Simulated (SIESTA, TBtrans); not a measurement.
## Transport through 17 atomic layers of GaP(001), P-terminated, between Pt(100) leads (relaxed at zero bias, lead layers held)

A study of how the conductance of 17 atomic layers of GaP(001), P-terminated, between Pt(100) leads (relaxed at zero bias, lead layers held) changes with the level of theory. The current runs along the third cell vector; the first and last atoms are layers of the leads.

Program: SIESTA 5.4.2 and TBtrans 5.4.2. Level of theory: PBE, numerical atomic orbitals (DZP), PseudoDojo norm-conserving files converted to PSML; other levels are named step by step, in the first sound run; inputs show where later runs differ. Results are calculated unless marked as measured.

**1. The structure**

The cell holds 43 atoms: 26 Pt, 9 P and 8 Ga. Its edges and angles: a = 3.970 Å, b = 3.970 Å, c = 48.556 Å, α = 90.0°, β = 90.0°, γ = 90.0°. Regions: left electrode layer, 8 atoms (8 Pt); scattering region, 27 atoms (10 Pt, 9 P and 8 Ga); right electrode layer, 8 atoms (8 Pt). The structure's axis is c.

**2. Relaxing the channel**

Contact distances set the coupling to the leads, so they are relaxed before any transport step; the lead layers are held so that they stay copies of the electrode cell.

Contents of RELAX.fdf:

```
SystemLabel RELAX
NumberOfAtoms 43
NumberOfSpecies 3
%block ChemicalSpeciesLabel
  1 78 Pt
  2 15 P
  3 31 Ga
%endblock ChemicalSpeciesLabel
LatticeConstant 1.0 Ang
%block LatticeVectors
  3.970000 0.000000 0.000000
  0.000000 3.970000 0.000000
  0.000000 0.000000 48.556437
%endblock LatticeVectors
AtomicCoordinatesFormat Ang
%block AtomicCoordinatesAndAtomicSpecies
  0.000000 0.000000 0.992500 1
  1.985000 1.985000 0.992500 1
  1.985000 0.000000 2.977500 1
  0.000000 1.985000 2.977500 1
  0.000000 0.000000 4.962500 1
  1.985000 1.985000 4.962500 1
  1.985000 0.000000 6.947500 1
  0.000000 1.985000 6.947500 1
  0.000000 0.000000 8.932500 1
  1.985000 1.985000 8.932500 1
  1.985000 0.000000 10.917500 1
  0.000000 1.985000 10.917500 1
  0.000000 0.000000 12.453688 2
  1.985000 0.000000 13.807692 3
  1.985000 1.985000 15.161696 2
  0.000000 1.985000 16.515700 3
  0.000000 0.000000 17.869703 2
  1.985000 0.000000 19.223707 3
  1.985000 1.985000 20.577711 2
  0.000000 1.985000 21.931715 3
  0.000000 0.000000 23.285718 2
  1.985000 0.000000 24.639722 3
  1.985000 1.985000 25.993726 2
  0.000000 1.985000 27.347730 3
  0.000000 0.000000 28.701733 2
  1.985000 0.000000 30.055737 3
  1.985000 1.985000 31.409741 2
  0.000000 1.985000 32.763744 3
  0.000000 0.000000 34.117748 2
  1.985000 0.000000 35.653937 1
  0.000000 1.985000 35.653937 1
  0.000000 0.000000 37.638937 1
  1.985000 1.985000 37.638937 1
  1.985000 0.000000 39.623937 1
  0.000000 1.985000 39.623937 1
  0.000000 0.000000 41.608937 1
  1.985000 1.985000 41.608937 1
  1.985000 0.000000 43.593937 1
  0.000000 1.985000 43.593937 1
  0.000000 0.000000 45.578937 1
  1.985000 1.985000 45.578937 1
  1.985000 0.000000 47.563937 1
  0.000000 1.985000 47.563937 1
%endblock AtomicCoordinatesAndAtomicSpecies
XC.Functional GGA
XC.Authors PBE
PAO.BasisSize DZP
PAO.EnergyShift 0.01 Ry
PAO.SplitNorm 0.15
Mesh.Cutoff 200 Ry
ElectronicTemperature 1200 K
Spin non-polarized
MaxSCFIterations 100
SCF.MustConverge false
SCF.DM.Tolerance 0.001
SCF.H.Tolerance 0.01 eV
SCF.Mixer.Method Pulay
SCF.Mixer.Weight 0.1
SCF.Mixer.History 8
WriteMullikenPop 1
%block kgrid.MonkhorstPack
  4 0 0 0.0
  0 4 0 0.0
  0 0 1 0.0
%endblock kgrid.MonkhorstPack
Diag.ParallelOverK true
MD.TypeOfRun Broyden
MD.Steps 14
MD.MaxForceTol 0.1 eV/Ang
MD.MaxDispl 0.15 Ang
Geometry.Must.Converge false
WriteForces true
WriteMDXmol true
%block Geometry.Constraints
  atom [1 -- 8]
  atom [36 -- 43]
%endblock Geometry.Constraints
```

Command:

```sh
OMP_NUM_THREADS=1 mpirun -n 4 siesta RELAX.fdf > relax.out
```

Log:

```text
[set-up: chosen lines alone; mixer, timer, moment and ruler lines and repeats of a warning are left out throughout]
                           *  WELCOME TO SIESTA  *
reinit: Reading from file RELAX.fdf
reinit: System Label: RELAX
Semicore shell(s) with  8 electrons included in the valence for Pt
Semicore shell(s) with 10 electrons included in the valence for Ga
%block PAO.Basis                 # Define Basis set
# WARNING: This information might be incomplete!
Pt                    5                    # Species label, number of l-shells
 n=5   0   1                         # n, l, Nzeta
   2.496
   1.000
 n=6   0   2                         # n, l, Nzeta
   6.393      4.658
   1.000      1.000
 n=5   1   1                         # n, l, Nzeta
   2.949
   1.000
 n=6   1   1                         # n, l, Nzeta
   6.393
   1.000
 n=5   2   2                         # n, l, Nzeta
   4.859      3.270
   1.000      1.000
P                     2                    # Species label, number of l-shells
 n=3   0   2                         # n, l, Nzeta
   4.859      3.414
   1.000      1.000
 n=3   1   2 P   1                   # n, l, Nzeta, Polarization, NzetaPol
   6.081      4.321
   1.000      1.000
Ga                    4                    # Species label, number of l-shells
 n=4   0   2                         # n, l, Nzeta
   5.761      4.135
   1.000      1.000
 n=4   1   2                         # n, l, Nzeta
   7.969      5.866
   1.000      1.000
 n=3   2   1                         # n, l, Nzeta
   3.094
   1.000
 n=4   2   1                         # n, l, Nzeta
   7.969
   1.000
%endblock PAO.Basis
siesta: System type = bulk
initatomlists: Number of atoms, orbitals, and projectors:     43   755  1138
redata: Spin configuration                          = none
redata: Mesh Cutoff                                 =   200.0000 Ry
redata: Max. number of SCF Iter                     =      100
Total number of electrons:   617.000000
siesta: k-grid: Number of k-points = 11
  [ 1 -- 8 ]
  [ 36 -- 43 ]
                        Begin Broyden opt. move =      0
Attempting to read DM from file... Failed...
InitMesh: MESH = 36 x 36 x 432 = 559872
InitMesh: Mesh cutoff (required, used) =   200.000   218.764 Ry
[...]
iscf     Eharris(eV)        E_KS(eV)     FreeEng(eV)     dDmax    Ef(eV) dHmax(eV)
   scf:    1   -73431.475609   -98289.480154   -98291.033291  0.992583 -0.164856807.761068
   scf:    2  3543735.742384  1035167.513630  1035167.061367 99.513841-30.170358**********
   scf:    3   -64978.639698   -67082.362948   -67083.245899100.033179 -1.582405**********
   scf:    4   -61260.699022   -82636.018133   -82636.452861 21.308135 -2.642756**********
   scf:    5  -114242.348977  -110335.670995  -110336.984053  0.588284 -2.448047122.986478
   scf:    6  -107622.302825  -109644.269092  -109645.471400  0.303749 -2.096118253.871036
   scf:    7  -110517.678472  -110661.778023  -110663.178148  0.321036 -1.889812 26.049425
   scf:    8  -110561.555882  -110646.493999  -110647.890054  0.098532 -2.029740 41.504178
   scf:    9  -110606.900799  -110660.320459  -110661.720068  0.198046 -2.596497 32.773494
   scf:   10  -110648.125329  -110678.773352  -110680.228564  0.131573 -2.408964 27.741824
   scf:   11  -110689.841225  -110693.883352  -110695.341282  0.078072 -2.523829 13.734822
   scf:   12  -110697.812016  -110700.009323  -110701.508711  0.132310 -2.868072 12.896752
[... 98 or more further cycles, with the geometry moves between them ...]
   scf:    5  -110704.589261  -110703.582255  -110705.086709  0.029936 -2.793033  5.711609
   scf:    6  -110703.025041  -110704.083001  -110705.591713  0.012798 -2.786753  3.830746
   scf:    7  -110704.337167  -110704.230487  -110705.738686  0.002272 -2.786161  3.053782
   scf:    8  -110704.284061  -110704.259383  -110705.767750  0.001088 -2.784676  2.739144
   scf:    9  -110704.343036  -110704.304146  -110705.812715  0.000609 -2.783439  2.112440
   scf:   10  -110704.389297  -110704.367597  -110705.877194  0.001420 -2.779108  0.440054
   scf:   11  -110704.370466  -110704.370813  -110705.880434  0.000522 -2.778124  0.048293
   scf:   12  -110704.370875  -110704.370890  -110705.880462  0.000178 -2.778127  0.048410
   scf:   13  -110704.370829  -110704.370872  -110705.880480  0.000093 -2.778068  0.033323
   scf:   14  -110704.370741  -110704.370815  -110705.880490  0.000087 -2.777966  0.028126
   scf:   15  -110704.370882  -110704.370859  -110705.880501  0.000057 -2.778003  0.013868
   scf:   16  -110704.370831  -110704.370847  -110705.880504  0.000035 -2.777969  0.005654
SCF Convergence by DM+H criterion
max |DM_out - DM_in|         :     0.0000350813
max |H_out - H_in|      (eV) :     0.0056535288
SCF cycle converged after 16 iterations
[...]
siesta: E_KS(eV) =          -110704.3708
[...]
Max    0.044620    constrained
[...]
outcoor: Relaxed atomic coordinates (Ang):
[...]
siesta: Final energy (eV):
siesta:  Band Struct. =  -17588.636055
siesta:       Kinetic =   40617.791395
siesta:       Hartree =  468330.014625
siesta:         Edftu =       0.000000
siesta:       Eso     =       0.000000
siesta:    Ext. field =       0.000000
siesta:         Exch. =  -20552.602531
siesta:         Corr. =   -1313.797706
siesta:     Bulk bias =       0.000000
siesta:   Exch.-corr. =  -21866.400237
siesta:  Ion-electron = -979335.706028
siesta:       Ion-ion =  381549.929397
siesta:       Ekinion =       0.000000
siesta: D3 dispersion =       0.000000
siesta:         Total = -110704.370847
siesta:         Fermi =      -2.777969
[...]
WARNING: BASIS_ENTHALPY and BASIS_HARRIS_ENTHALPY files are deprecated. They will be removed in future releases.
[...]
Job completed
Job completed
```

Wall time 13 min (4 MPI ranks of Arm Neoverse V2, shared host); peak memory 1.5 GiB.

Relaxation path:

```csv
step,energy less that of the first step (eV)
1,0.0000
2,-0.2056
3,-0.3944
4,-0.4070
```

The atoms that moved most (Å):

```csv
atom,dx,dy,dz,length
Pt12,0.000,0.000,0.116,0.116
Pt30,0.000,0.000,-0.115,0.115
P13,0.000,0.000,-0.100,0.100
P29,0.000,0.000,0.100,0.100
Pt33,0.000,0.000,0.041,0.041
Pt10,0.000,0.000,-0.037,0.037
Pt34,0.000,0.000,0.021,0.021
Pt31,0.000,0.000,-0.020,0.020
```

Numbers from this step:

```yaml
free_energy: -110705.8805 eV
fermi_energy: -2.778 eV
orbitals: 755
largest_force_component_on_a_free_atom: 0.04462 eV/Å
geometry_steps: 5
```

The path lists 4 of the run's 5 geometries; the energy of the last one is missing from the table. From the first geometry to the last the energy changes by -0.409 eV.

**3. Bulk run of the lead**

This step: PBE, numerical atomic orbitals (DZP), PseudoDojo norm-conserving files converted to PSML; periodic bulk run (SIESTA 5.4.2).

System of this step: principal layer of the lead. The cell holds 8 atoms: 8 Pt. Its edges and angles: a = 3.970 Å, b = 3.970 Å, c = 7.940 Å, α = 90.0°, β = 90.0°, γ = 90.0°. The structure's axis is c.

First the electrode alone: a periodic run of one principal layer, saved for the self-energies. Its Fermi level is the reference for all that follows.

Contents of ELEC.fdf:

```
SystemLabel ELEC
NumberOfAtoms 8
NumberOfSpecies 3
%block ChemicalSpeciesLabel
  1 78 Pt
  2 15 P
  3 31 Ga
%endblock ChemicalSpeciesLabel
LatticeConstant 1.0 Ang
%block LatticeVectors
  3.970000 0.000000 0.000000
  0.000000 3.970000 0.000000
  0.000000 0.000000 7.940000
%endblock LatticeVectors
AtomicCoordinatesFormat Ang
%block AtomicCoordinatesAndAtomicSpecies
  0.000000 0.000000 0.992500 1
  1.985000 1.985000 0.992500 1
  1.985000 0.000000 2.977500 1
  0.000000 1.985000 2.977500 1
  0.000000 0.000000 4.962500 1
  1.985000 1.985000 4.962500 1
  1.985000 0.000000 6.947500 1
  0.000000 1.985000 6.947500 1
%endblock AtomicCoordinatesAndAtomicSpecies
XC.Functional GGA
XC.Authors PBE
PAO.BasisSize DZP
PAO.EnergyShift 0.01 Ry
PAO.SplitNorm 0.15
Mesh.Cutoff 300 Ry
ElectronicTemperature 300 K
Spin non-polarized
MaxSCFIterations 200
SCF.MustConverge true
SCF.DM.Tolerance 0.0001
SCF.H.Tolerance 0.001 eV
SCF.Mixer.Method Pulay
SCF.Mixer.Weight 0.05
SCF.Mixer.History 10
WriteMullikenPop 1
%block kgrid.MonkhorstPack
  8 0 0 0.0
  0 8 0 0.0
  0 0 12 0.0
%endblock kgrid.MonkhorstPack
Diag.ParallelOverK true
TS.HS.Save true
TS.DE.Save true
```

Command:

```sh
OMP_NUM_THREADS=1 mpirun -n 4 siesta ELEC.fdf > periodic.lead.out
```

Log:

```text
[set-up: chosen lines alone; mixer, timer, moment and ruler lines and repeats of a warning are left out throughout]
                           *  WELCOME TO SIESTA  *
reinit: Reading from file ELEC.fdf
reinit: System Label: ELEC
Semicore shell(s) with  8 electrons included in the valence for Pt
Semicore shell(s) with 10 electrons included in the valence for Ga
%block PAO.Basis                 # Define Basis set
# WARNING: This information might be incomplete!
Pt                    5                    # Species label, number of l-shells
 n=5   0   1                         # n, l, Nzeta
   2.496
   1.000
 n=6   0   2                         # n, l, Nzeta
   6.393      4.658
   1.000      1.000
 n=5   1   1                         # n, l, Nzeta
   2.949
   1.000
 n=6   1   1                         # n, l, Nzeta
   6.393
   1.000
 n=5   2   2                         # n, l, Nzeta
   4.859      3.270
   1.000      1.000
P                     2                    # Species label, number of l-shells
 n=3   0   2                         # n, l, Nzeta
   4.859      3.414
   1.000      1.000
 n=3   1   2 P   1                   # n, l, Nzeta, Polarization, NzetaPol
   6.081      4.321
   1.000      1.000
Ga                    4                    # Species label, number of l-shells
 n=4   0   2                         # n, l, Nzeta
   5.761      4.135
   1.000      1.000
 n=4   1   2                         # n, l, Nzeta
   7.969      5.866
   1.000      1.000
 n=3   2   1                         # n, l, Nzeta
   3.094
   1.000
 n=4   2   1                         # n, l, Nzeta
   7.969
   1.000
%endblock PAO.Basis
siesta: System type = bulk
initatomlists: Number of atoms, orbitals, and projectors:      8   152   256
redata: Spin configuration                          = none
redata: Mesh Cutoff                                 =   300.0000 Ry
redata: Max. number of SCF Iter                     =      200
Total number of electrons:   144.000000
siesta: k-grid: Number of k-points = 424
Attempting to read DM from file... Failed...
InitMesh: MESH = 48 x 48 x 90 = 207360
InitMesh: Mesh cutoff (required, used) =   300.000   355.096 Ry
[...]
iscf     Eharris(eV)        E_KS(eV)     FreeEng(eV)     dDmax    Ef(eV) dHmax(eV)
   scf:    1   -28371.127373   -28402.120645   -28402.149347  1.024533  0.466691  9.488851
   scf:    2   -28409.007988   -28405.614736   -28405.644278  0.077536  0.211273  8.510720
   scf:    3   -28426.274392   -28419.865586   -28419.902505  0.588561 -2.044163  0.101860
   scf:    4   -28419.871325   -28419.872344   -28419.909075  0.014690 -1.982768  0.155258
   scf:    5   -28419.874592   -28419.873744   -28419.911260  0.011533 -2.054573  0.011317
   scf:    6   -28419.873745   -28419.873745   -28419.911264  0.000118 -2.055221  0.009503
   scf:    7   -28419.873738   -28419.873744   -28419.911273  0.000676 -2.060501  0.000355
mix: Pulay -- inversion failed, > SVD [rank/size] 3 / 6
   scf:    8   -28419.873744   -28419.873744   -28419.911273  0.000019 -2.060435  0.000077
SCF Convergence by DM+H criterion
max |DM_out - DM_in|         :     0.0000192685
max |H_out - H_in|      (eV) :     0.0000774603
SCF cycle converged after 8 iterations
[...]
siesta: E_KS(eV) =           -28419.8737
[...]
Max    0.005025    constrained
[...]
siesta: Final energy (eV):
siesta:  Band Struct. =   -4672.665857
siesta:       Kinetic =    8100.713363
siesta:       Hartree =    4254.473955
siesta:         Edftu =       0.000000
siesta:       Eso     =       0.000000
siesta:    Ext. field =       0.000000
siesta:         Exch. =   -4855.865259
siesta:         Corr. =    -313.940213
siesta:     Bulk bias =       0.000000
siesta:   Exch.-corr. =   -5169.805471
siesta:  Ion-electron =  -17576.542011
siesta:       Ion-ion =  -18028.713579
siesta:       Ekinion =       0.000000
siesta: D3 dispersion =       0.000000
siesta:         Total =  -28419.873744
siesta:         Fermi =      -2.060435
[...]
WARNING: BASIS_ENTHALPY and BASIS_HARRIS_ENTHALPY files are deprecated. They will be removed in future releases.
[...]
Mulliken Atomic Populations:
Atom #   charge [q] valence [e]  Species
     1     0.000000   18.000000  Pt
     2    -0.000000   18.000000  Pt
     3     0.000000   18.000000  Pt
     4    -0.000000   18.000000  Pt
     5     0.000000   18.000000  Pt
     6    -0.000000   18.000000  Pt
     7     0.000000   18.000000  Pt
     8    -0.000000   18.000000  Pt
--------------------
 Total     0.000000
[...]
Job completed
Job completed
```

The job ended after 22 s (4 MPI ranks; peak memory 0.83 GiB).

Numbers from this step:

| Item | Value |
| --- | --- |
| free energy | -28419.9113 eV |
| Fermi energy | -2.060 eV |
| orbitals | 152 |
| largest coupling past the next principal layer | 0 eV |

SIESTA lists orbital radii in bohr. The longest on the lead's atoms, 6.39 bohr, is 3.38 Å, so two such orbitals overlap up to 6.77 Å; the nearest atoms of layers two apart are 10.12 Å apart. The projectors of the pseudopotentials let the Hamiltonian reach a little farther than the overlap.

The open system couples each principal layer to its neighbours alone. The stored Hamiltonian has no element past the next layer.

[end of part 1 of 3]

[Logs are printed without paths, hosts, clocks, repeated set-up lines and the standing remarks that a program may print on its own settings, such as how far it seeks lower states.]

[Hosts, paths, dates, database ids (printed as entryN), source tags and the programs' standing remarks are cut or masked in the printed files.]

[The hand estimate by Mott's formula is printed only where it lies within 25 % of the full integral.]
